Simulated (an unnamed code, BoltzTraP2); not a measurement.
# LaAgS2 (invented, alpha-NaFeO2 type): band edges, effective masses and transport, part 2 of 3

How do electrons and holes move in LaAgS2 (invented, alpha-NaFeO2 type)? Find the band edges, their curvature and the transport coefficients against doping.

unnamed code; DFT LDA, scalar-relativistic, plane waves, PAW.

So far, gap on the ground-state mesh (eV): step 2 (a first look on a coarse mesh) 1.91; step 3 (relaxing cell and atoms, k-mesh 9×9×9, smearing width 0.02 eV) 1.93. The relaxed cell has a = 4.198, c = 16.658 Å (conventional setting).

**5. Tight relaxation**

The runs that follow take small differences, which need a base closer to rest than an ordinary relaxation gives.

input.yaml reads:

```yaml
crystal:
  lattice:
    - [2.0987908339, 1.2117373162, 5.552648683]
    - [-2.0987908339, 1.2117373162, 5.552648683]
    - [0.0, -2.4234750426, 5.5526485935]
  atoms:
    - { symbol: Ag, position: [1.0, 0.0, 0.0] }
    - { symbol: La, position: [0.5, 0.5, 0.5] }
    - { symbol: S, position: [0.2546182379, 0.2546182379, 0.2546182379] }
    - { symbol: S, position: [0.7453817621, 0.7453817621, 0.7453817621] }
kpoints:
  mp_grid: { grid: [9, 9, 9] }
hamiltonian:
  xc: lda
scf:
  occupations: { method: fixed }
output:
  forces: true
  stress: true
  eigenvalues: true
relax:
  adjacent_minimum: "off"
  f_tol: 0.001
  max_steps: 60
  cell: { stress_tol: 0.01 }
```

On the command line:

```bash
$ dft run input.yaml --threads 2 --pin off --max-ram 5120MiB --backend cpu --events-out ev --progress --plain --runs-dir out
```

Numbers of over 12 decimals in the logs are rounded to 6 here.

The program printed:

```text
[...]
Crystal: 4 atoms, lattice volume = 84.728 Å³
Basis set: ecut = 420 eV, 1645 PW (Γ), FFT grids on a1−a3, a2−a3, a3
Bands: 26, of which v1, the nominal top of the filled ones, is band 21 counted from 1 (20 counted from 0)
Symmetry: 12 space group operations
[...]
k-points: 85 of 729
[...]
--- Relaxed structure (3 steps of the walk, 3 accepted, 1 SCFs on fresh bases) ---
[...]
cell:  # Å, volume = 84.6858 Å³
    - [2.098807, 1.211747, 5.549766]
    - [-2.098807, 1.211747, 5.549766]
    - [0, -2.423494, 5.549765]
  atoms:
    - { symbol: Ag, position: [1.0, 0.0, 0.0] }
    - { symbol: La, position: [0.5, 0.5, 0.500000] }
    - { symbol: S, position: [0.254652, 0.254652, 0.254652] }
    - { symbol: S, position: [0.745348, 0.745348, 0.745348] }
[key lines of the parts left out:]
SCF converged after 6 iterations
Free energy (F): -15278.705322 eV
Fermi energy:    10.504232 eV
P = ⅓ Tr σ = -0.0012 GPa (-0.012 kbar)
```

It took 15 s on 2 threads of Intel Xeon at 2.60GHz (Ice Lake), shared host; peak memory 0.52 GiB.

Little changed from the start: no atom moved by 0.005 Å and no cell edge by 0.1 %.

This step gave:

```yaml
pressure: -0.001166 GPa
volume_per_atom: 21.17 Å³
gap_on_the_ground_state_mesh: 1.924 eV
direct_gap_on_the_ground_state_mesh: 1.984 eV
```

**6. Bands over the whole zone**

A mesh of 18×18×18 points at fixed density shows where the extrema lie and feeds the interpolation.

input.yaml reads:

```yaml
crystal:
  lattice:
    - [2.0988074848, 1.2117469297, 5.5497655187]
    - [-2.0988074848, 1.2117469297, 5.5497655187]
    - [0.0, -2.4234942693, 5.5497654291]
  atoms:
    - { symbol: Ag, position: [1.0, 0.0, 0.0] }
    - { symbol: La, position: [0.5, 0.5, 0.5] }
    - { symbol: S, position: [0.2546520149, 0.2546520149, 0.2546520149] }
    - { symbol: S, position: [0.7453479851, 0.7453479851, 0.7453479851] }
kpoints:
  mp_grid: { grid: [9, 9, 9] }
  band_path:
    path:
      - [[0.0, 0.0, 0.0], [0.5, 0.5, 0.5], [0.80155117, 0.19844883, 0.5]]
      - [[0.5, -0.19844883, 0.19844883], [0.5, 0.0, 0.0], [0.0, 0.0, 0.0], [0.34922441, -0.34922441, 0.0]]
      - [[0.65077559, 0.0, 0.34922441], [0.5, 0.0, 0.5], [0.0, 0.0, 0.0]]
    npoints: 8
hamiltonian:
  xc: lda
scf:
  occupations: { method: gaussian, width: 0.01 }
  n_extra_bands: 10
output:
  eigenvalues: true
  boltztrap: { nscf_kmesh: [18, 18, 18] }
checkpoint:
  read: start.run
  write: ck
  compress: false
  write_wavefunctions: false
  write_every: 100000
```

The program printed:

```text
[...]
Crystal: 4 atoms, lattice volume = 84.686 Å³
Basis set: ecut = 420 eV, 1645 PW (Γ), FFT grids on a1−a3, a2−a3, a3
Bands: 31, of which v1, the nominal top of the filled ones, is band 21 counted from 1 (20 counted from 0)
Symmetry: 12 space group operations
[...]
k-points: 85 of 729
[...]
SCF iter   2: F=-15278.705322 eV  HF=-15278.705322 eV  |F-HF|=1.44e-10  |Δ(HF+E_count)|=   1.39e-8  Δρ=4.01e-7  dr2=1.53e-10  ethr=1.00e-12  ⟨swp⟩=5.0  Hψ=9491  notcnv=0
SCF 1 converged in 2 iterations: F = -15278.705322 eV  dr2 = 1.53e-10
[...]
NSCF: frozen V_eff on 59 k-points
[...]
SCF converged after 2 iterations
Free energy (F): -15278.705322 eV
[...]
Internal energy: -15278.705322 eV  (E = F + TS)
E sigma→0 (E₀):  -15278.705322 eV
Fermi energy:    11.466150 eV
[...]
--- Band table (eV; the first three rows and the last of 85) ---
  k-point 0: bands = [... 17 lower, 9.0396, 9.1540, 9.1540, 9.8924, 12.9060, 13.2269, 13.4557, 13.4557, ... 6 higher]
  k-point 1: bands = [... 17 lower, 8.7686, 9.1968, 9.4262, 10.1506, 12.8801, 13.3087, 13.3635, 13.5391, ... 6 higher]
  k-point 2: bands = [... 17 lower, 8.4032, 8.7309, 9.7814, 10.1174, 12.6716, 13.2131, 13.3429, 13.7162, ... 6 higher]
  k-point 84: bands = [... 17 lower, 8.3946, 8.6568, 9.9291, 10.0993, 12.7653, 12.9732, 13.1816, 13.5930, ... 6 higher]
```

It took 17 s on 2 threads; peak memory 0.93 GiB; 34 s of CPU time.

Electronic bands along the path, in eV, zero at the Fermi level of the run; v1 is the highest filled band, c1 the lowest empty one:

```csv
point,v4,v3,v2,v1,c1,c2,c3,c4
Γ,-2.43,-2.31,-2.31,-1.57,1.44,1.76,1.99,1.99
halfway,-3.30,-2.33,-1.49,-1.49,1.56,1.78,1.78,2.01
T,-3.46,-3.33,-1.09,-1.09,1.28,1.54,1.54,1.93
halfway,-2.70,-2.67,-2.05,-1.34,1.36,1.60,1.99,2.00
H2,-3.39,-3.21,-1.45,-0.98,1.39,1.63,1.95,2.09
jump to H0,-3.39,-3.21,-1.45,-0.98,1.39,1.63,1.95,2.09
halfway,-3.54,-2.93,-1.67,-1.42,1.67,1.77,1.86,2.13
L,-4.03,-3.66,-1.26,-1.06,1.59,1.82,2.04,2.14
halfway,-3.11,-2.87,-1.59,-1.45,1.21,1.72,1.89,2.25
Γ,-2.43,-2.31,-2.31,-1.57,1.44,1.76,1.99,1.99
halfway,-3.27,-2.59,-1.96,-1.29,1.39,1.62,2.08,2.10
S0,-3.37,-3.22,-1.59,-1.04,1.44,1.71,1.84,2.13
jump to S2,-3.37,-3.22,-1.59,-1.04,1.44,1.71,1.84,2.13
halfway,-3.35,-3.00,-1.42,-1.19,1.23,1.74,1.92,2.12
F,-3.16,-2.23,-1.97,-1.47,1.12,1.82,1.97,2.09
halfway,-3.28,-3.17,-1.17,-0.97,0.96,1.89,2.04,2.16
Γ,-2.43,-2.31,-2.31,-1.57,1.44,1.76,1.99,1.99
```

The path shows an indirect gap of 1.87 eV (valence top between T and H2, conduction bottom between F and Γ). The least direct gap is 1.94 eV.

**7. Locating the extrema**

An extremum need not lie on a mesh point. Small steps around each candidate give slope and curvature, and a Newton step moves towards the true extremum.

input.yaml, the sections that differ from step 6:

```yaml
kpoints:
  mp_grid: { grid: [9, 9, 9] }
output:
  eigenvalues: true
  eigenstates:
    kpoints:
      - [0.055555556, 0.277777778, 0.277777778]
      - [0.071970892, 0.261362441, 0.277777778]
      - [0.065032954, 0.287255176, 0.258822978]
      - [0.098961762, 0.321183984, 0.321183983]
      - [0.073864484, 0.272871914, 0.264374711]
      - [0.060461419, 0.259468849, 0.291180845]
      - [0.097855774, 0.296863204, 0.3084706]
      - [0.036470129, 0.235477559, 0.247084956]
      [... 68 more points cut here ...]
# crystal, hamiltonian, scf, checkpoint: as in step 6
```

The program printed:

```text
[...]
Crystal: 4 atoms, lattice volume = 84.686 Å³
Basis set: ecut = 420 eV, 1645 PW (Γ), FFT grids on a1−a3, a2−a3, a3
Bands: 31, of which v1, the nominal top of the filled ones, is band 21 counted from 1 (20 counted from 0)
Symmetry: 12 space group operations
[...]
k-points: 85 of 729
[...]
SCF iter   2: F=-15278.705322 eV  HF=-15278.705322 eV  |F-HF|=1.44e-10  |Δ(HF+E_count)|=   1.39e-8  Δρ=4.01e-7  dr2=1.53e-10  ethr=1.00e-12  ⟨swp⟩=5.0  Hψ=9491  notcnv=0
SCF 1 converged in 2 iterations: F = -15278.705322 eV  dr2 = 1.53e-10
[...]
SCF converged after 2 iterations
Free energy (F): -15278.705322 eV
[...]
Internal energy: -15278.705322 eV  (E = F + TS)
E sigma→0 (E₀):  -15278.705322 eV
Fermi energy:    11.466150 eV
[...]
--- Band table (eV; the first three rows and the last of 85) ---
  k-point 0: bands = [... 17 lower, 9.0396, 9.1540, 9.1540, 9.8924, 12.9060, 13.2269, 13.4557, 13.4557, ... 6 higher]
  k-point 1: bands = [... 17 lower, 8.7686, 9.1968, 9.4262, 10.1506, 12.8801, 13.3087, 13.3635, 13.5391, ... 6 higher]
  k-point 2: bands = [... 17 lower, 8.4032, 8.7309, 9.7814, 10.1174, 12.6716, 13.2131, 13.3429, 13.7162, ... 6 higher]
  k-point 84: bands = [... 17 lower, 8.3946, 8.6568, 9.9291, 10.0993, 12.7653, 12.9732, 13.1816, 13.5930, ... 6 higher]
```

Elapsed: 4.7 s, on 2 threads; peak memory 0.53 GiB.

**8. Search between mesh points**

input.yaml, the sections that differ from step 7:

```yaml
output:
  eigenvalues: true
  eigenstates:
    kpoints:
      - [0.055553051, 0.303029803, 0.303029803]
      - [0.06102483, 0.297558024, 0.303029803]
      - [0.058712184, 0.306188936, 0.296711536]
      - [0.070021786, 0.317498538, 0.317498538]
      - [0.061656027, 0.301394515, 0.298562114]
      - [0.057188339, 0.296926827, 0.307497492]
      - [0.069653124, 0.309391612, 0.313260744]
      - [0.049191242, 0.28892973, 0.292798862]
      [... 68 more points cut here ...]
# crystal, kpoints, hamiltonian, scf, checkpoint: as in step 7
```

The program printed:

```text
[...]
Crystal: 4 atoms, lattice volume = 84.686 Å³
Basis set: ecut = 420 eV, 1645 PW (Γ), FFT grids on a1−a3, a2−a3, a3
Bands: 31, of which v1, the nominal top of the filled ones, is band 21 counted from 1 (20 counted from 0)
Symmetry: 12 space group operations
[...]
k-points: 85 of 729
[...]
--- Band table (eV; the first three rows and the last of 85) ---
  k-point 0: bands = [... 17 lower, 9.0396, 9.1540, 9.1540, 9.8924, 12.9060, 13.2269, 13.4557, 13.4557, ... 6 higher]
  k-point 1: bands = [... 17 lower, 8.7686, 9.1968, 9.4262, 10.1506, 12.8801, 13.3087, 13.3635, 13.5391, ... 6 higher]
  k-point 2: bands = [... 17 lower, 8.4032, 8.7309, 9.7814, 10.1174, 12.6716, 13.2131, 13.3429, 13.7162, ... 6 higher]
  k-point 84: bands = [... 17 lower, 8.3946, 8.6568, 9.9291, 10.0993, 12.7653, 12.9732, 13.1816, 13.5930, ... 6 higher]
[key lines of the parts left out:]
SCF converged after 2 iterations
Free energy (F): -15278.705322 eV
Fermi energy:    11.466150 eV
```

The job ended after 4.8 s (2 threads; peak memory 0.53 GiB; 9.2 s of CPU time).

**9. Effective masses**

Central differences along 13 directions give the curvature at each extremum. Two step lengths are used, which the caption names.

input.yaml, the sections that differ from step 8:

```yaml
output:
  eigenvalues: true
  eigenstates:
    kpoints:
      - [0.052825514, 0.302349188, 0.302349188]
      - [0.055497799, 0.299676903, 0.302349188]
      - [0.054368358, 0.303892032, 0.299263499]
      - [0.059891695, 0.309415369, 0.309415369]
      - [0.05580606, 0.301550553, 0.300167276]
      - [0.053624149, 0.299368642, 0.304531099]
      - [0.059711649, 0.305456142, 0.307345732]
      - [0.04971856, 0.295463053, 0.297352644]
      [... 257 more points cut here ...]
# crystal, kpoints, hamiltonian, scf, checkpoint: as in step 8
```

The program printed:

```text
[...]
Crystal: 4 atoms, lattice volume = 84.686 Å³
Basis set: ecut = 420 eV, 1645 PW (Γ), FFT grids on a1−a3, a2−a3, a3
Bands: 31, of which v1, the nominal top of the filled ones, is band 21 counted from 1 (20 counted from 0)
Symmetry: 12 space group operations
[...]
k-points: 85 of 729
[...]
SCF iter   2: F=-15278.705322 eV  HF=-15278.705322 eV  |F-HF|=1.44e-10  |Δ(HF+E_count)|=   1.39e-8  Δρ=4.01e-7  dr2=1.53e-10  ethr=1.00e-12  ⟨swp⟩=5.0  Hψ=9491  notcnv=0
SCF 1 converged in 2 iterations: F = -15278.705322 eV  dr2 = 1.53e-10
[...]
SCF converged after 2 iterations
Free energy (F): -15278.705322 eV
[...]
Internal energy: -15278.705322 eV  (E = F + TS)
E sigma→0 (E₀):  -15278.705322 eV
Fermi energy:    11.466150 eV
[...]
--- Band table (eV; the first three rows and the last of 85) ---
  k-point 0: bands = [... 17 lower, 9.0396, 9.1540, 9.1540, 9.8924, 12.9060, 13.2269, 13.4557, 13.4557, ... 6 higher]
  k-point 1: bands = [... 17 lower, 8.7686, 9.1968, 9.4262, 10.1506, 12.8801, 13.3087, 13.3635, 13.5391, ... 6 higher]
  k-point 2: bands = [... 17 lower, 8.4032, 8.7309, 9.7814, 10.1174, 12.6716, 13.2131, 13.3429, 13.7162, ... 6 higher]
  k-point 84: bands = [... 17 lower, 8.3946, 8.6568, 9.9291, 10.0993, 12.7653, 12.9732, 13.1816, 13.5930, ... 6 higher]
```

It took 9 s on 2 threads; peak memory 0.64 GiB.

Numbers from this step:

```
gap                             : 1.853 eV
least direct gap at the extrema : 1.926 eV
```

Principal masses from central differences at 0.008 and 0.03 1/Å; none where several bands meet, where no mass tensor could be fitted or where the gap at the point is too small for a parabola. Band extrema:

```csv
band,point,k1,k2,k3,valleys in the zone,degeneracy,E - E_VBM (eV),direct gap there (eV),m1 (m_e),m2 (m_e),m3 (m_e),DOS mass of one valley (m_e),conductivity mass (m_e),non-parabolicity (1/eV)
conduction,"(0.05,0.3,0.3)",0.0528,0.3023,0.3023,6,1,1.853,1.944,0.343,0.846,1.24,0.711,0.612,-
conduction,"(0.22,0.22,0.44)",0.2162,0.2162,0.435,6,1,2.05,3.125,0.437,0.452,1.02,0.586,0.547,-
conduction,T,-0.5,-0.5,-0.5,1,1,2.18,2.367,0.509,0.509,0.699,0.566,0.56,-
valence,"(-0.76,-0.5,-0.24)",0.2427,-0.5,-0.2427,6,1,0,2.22,0.224,0.9,1.37,0.651,0.476,-
valence,"(0.02,0.28,0.28)",0.0154,0.2805,0.2805,6,1,-0.0678,1.926,0.284,1.39,1.52,0.842,0.612,-
```

Cartesian directions of the cell. Directional masses, by row:

```csv
band,point,branch from the edge,offset from the edge (eV),m along 100 (m_e),m along 010 (m_e),m along 001 (m_e),m along 110 (m_e),m along 101 (m_e),m along 011 (m_e),m along 111 (m_e)
conduction,"(0.05,0.3,0.3)",1,0,0.668,0.409,1.04,0.863,0.933,0.623,1.08
conduction,"(0.22,0.22,0.44)",1,0,0.452,0.439,1.02,0.445,0.628,0.587,0.533
conduction,T,1,0,0.509,0.509,0.7,0.509,0.589,0.589,0.56
valence,"(-0.76,-0.5,-0.24)",1,0,0.36,0.598,0.538,0.791,1.19,0.382,0.971
valence,"(0.02,0.28,0.28)",1,0,0.524,0.892,0.53,0.454,0.32,0.454,0.296
```

The refined gap is 1.853 eV, 71 meV under the value on the ground-state mesh, which misses an extremum. Spin–orbit coupling is left out, and with these heavy atoms it can move the edges and change the masses.

[end of part 2 of 3]

[Launcher and loader lines and one remark on files are left out of these logs.]

[Logs are printed without paths, hosts, clocks, repeated set-up lines and the standing remarks that a program may print on its own settings, such as how far it seeks lower states.]

[Hosts, paths, dates, database ids (printed as entryN), source tags and the programs' standing remarks are cut or masked in the printed files.]
